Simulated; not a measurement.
# P in place of N at several sites of random wurtzite alloy of AlN and GaN (72 atoms): runs compared

At which site of random wurtzite alloy of AlN and GaN (72 atoms) does P in place of N cost least, and what about the site decides it?

Computed with an electronic-structure code: Kohn-Sham DFT, PBE, PAW (set soft_1), plane waves.

## Step 1: The cell as built

The cell holds 72 atoms: 32 Ga, 36 N and 4 Al. Cell: a = 9.541 Å, b = 9.541 Å, c = 10.325 Å, α = 90.0°, β = 90.0°, γ = 120.0°. It derives from AlN (wurtzite) and GaN, repeated 3×3×2. Wurtzite AlN, 3 x 3 x 2 conventional cells, 32 of 36 Al sites given to Ga at random (x = 0.889), lattice by Vegard's rule (a = 3.18 Å, c = 5.162 Å); not relaxed, displaced by a Gaussian of 0.02 Å.

What the set-up can't give: Sampling is at Γ alone, for a cell whose shortest periodic width is 8 Å.

## Step 2: The reference run

The reference is a single point at the end of the relaxation.

Every defect cell starts from the geometry of this run and is relaxed in the fixed cell.

Its input, with most atom lines left out:

```yaml
crystal:
  lattice:
    - [9.5412, 0.0, 0.0]
    - [-4.7706, 8.26292, 0.0]
    - [0.0, 0.0, 10.3248]
  atoms:
    - { symbol: Ga, position: [0.00096, 0.00089, 0.99864] }
    - { symbol: "N", position: [0.11114, 0.22317, 0.06106] }
    - { symbol: Ga, position: [0.11118, 0.22308, 0.2499] }
    - { symbol: "N", position: [0.00064, 0.00087, 0.31158] }
    - { symbol: Ga, position: [0.00093, 0.00165, 0.50097] }
    - { symbol: "N", position: [0.1114, 0.22284, 0.56741] }
    - { symbol: Al, position: [0.11129, 0.22361, 0.75075] }
    [... atom lines 8 to 72 left out ...]
kpoints:
  mp_grid: { grid: [1, 1, 1] }
hamiltonian:
  xc: pbe
  pseudopotentials: { kind: paw, paw: { folder: soft_1 } }
scf:
  occupations: { method: fixed }
output:
  forces: true
  stress: true
  populations: intrinsic
  dos:
    method: { smearing: { sigma: 0.08 } }
    de: 0.1
    projected: { site_lists: { Al: [Al], Ga: [Ga], "N": ["N"] } }
  eigenvalues: true
  write_density: true
  write_potential: true
  volumetric_format: npy
  elf: true
```

```
free energy per atom   : -1903.6795 eV/atom
r.m.s. force component : 0.0104 eV/Å
pressure               : 5.447 GPa
```

Filled and empty levels are parted by 2.11 eV at Γ alone; the mesh holds the band edges only if they fold onto it, so the gap at this level can be narrower or closed, while semilocal functionals tend to narrow gaps against experiment.

## Step 3: The runs

Each row is one run, on 4 threads of Arm Neoverse V2, shared host. The free energy is the program's total, comparable only between runs with the same functional, potentials and atoms.

```tsv
run	atoms	outcome	ionic steps, all passes	free energy (eV)	time	host memory (GiB)
Single point at the start	72	converged	-	-137063.816	11 s	1.2
Relaxation	72	converged	4	-137064.928	22 s	1.2
Single point at the relaxed geometry	72	converged	-	-137064.928	13 s	1.2
P on a site of N, site N14	72	converged	5	-137433.134	85 s	1.9
P on a site of N, site N72	72	converged	5	-137433.871	82 s	1.9
P on a site of N, site N30	72	converged	6	-137433.783	1.7 min	2.0
P on a site of N, site N8	72	converged	5	-137433.451	85 s	1.9
P on a site of N, site N44	72	converged	6	-137433.526	97 s	1.9
```

In some runs the program notes that starting moments were not kept.

Local excerpt of 10 atoms (numbers count through the whole input) about site N72, the cheapest one, after relaxation; x, y, z are measured from there.

```tsv
atom	x	y	z	distance (Å)	bonds
P72	0.00	0.00	0.03	0.03	0
Ga71	0.01	2.05	-0.72	2.18	3
Ga63	1.78	-1.02	-0.72	2.18	3
Ga39	-1.79	-1.03	-0.74	2.19	3
Ga65	0.00	0.00	2.23	2.23	3
Ga69	0.00	0.00	-3.18	3.18	4
N56	-1.61	2.80	0.01	3.23	4
N64	1.62	-2.79	0.01	3.23	4
N70	0.01	1.88	-2.65	3.25	4
N62	1.63	-0.94	-2.65	3.25	4
```

The column of bonds counts only the pairs N-Ga within 2.38 Å, N-Al within 2.27 Å; other neighbours, such as metal atoms beside each other in a compound, aren't counted, and periodic images can show an atom twice.

## Step 4: The sites compared

All these cells hold the same atoms, so their energies can be compared with no chemical potential.

```tsv
site	neighbours	mean distance (Å)	atoms within 6 Å	energy over the best site (eV)	before relaxation (eV)	gain on relaxing (eV)
N72	Ga4	1.95	77	0.00	0.00	3.21
N30	Ga4	1.95	76	0.09	0.11	3.23
N44	AlGa3	1.94	81	0.34	0.82	3.68
N8	AlGa3	1.94	76	0.42	0.82	3.61
N14	Al2Ga2	1.93	77	0.74	1.62	4.09
```

Neighbours are those of the relaxed host within 2.38 Å (N-Ga), 2.33 Å (N-Al); other pairs aren't counted.

## Step 5: Findings

The cheapest site is N72 (4 neighbours, Ga4); the dearest, N14 (4 neighbours, Al2Ga2), costs 0.74 eV more. The make-up of the first shell tracks the energy: each Ga neighbour changes it by about -0.35 eV, over 3 kinds of shell. Sites with the same first shell differ by up to 0.09 eV, from their geometry, farther neighbours or both. Relaxation gains 3.2 to 4.1 eV and leaves the best site the same.

Caveats: Defects are neutral and interact with their images. The reference ran with fixed occupations, but 5 of the 5 defect cells with fermi-dirac smearing of 0.025 eV, spin polarised. In the spin-polarised runs the search for a state of lower energy was switched off. Only 5 of the 36 N sites were tried; unless symmetry makes the others alike to these, a cheaper one may exist. The host structure and its lattice constant were typed by rule, without a check against the phase diagram. The pressure of 5.4 GPa says that the cell would expand at this level of theory.

The DFT runs together took 8.3 min of wall time.

[Logs are printed without paths, hosts, clocks, repeated set-up lines and the standing remarks that a program may print on its own settings, such as how far it seeks lower states.]

[Hosts, paths, dates, database ids (printed as entryN), source tags and the programs' standing remarks are cut or masked in the printed files.]
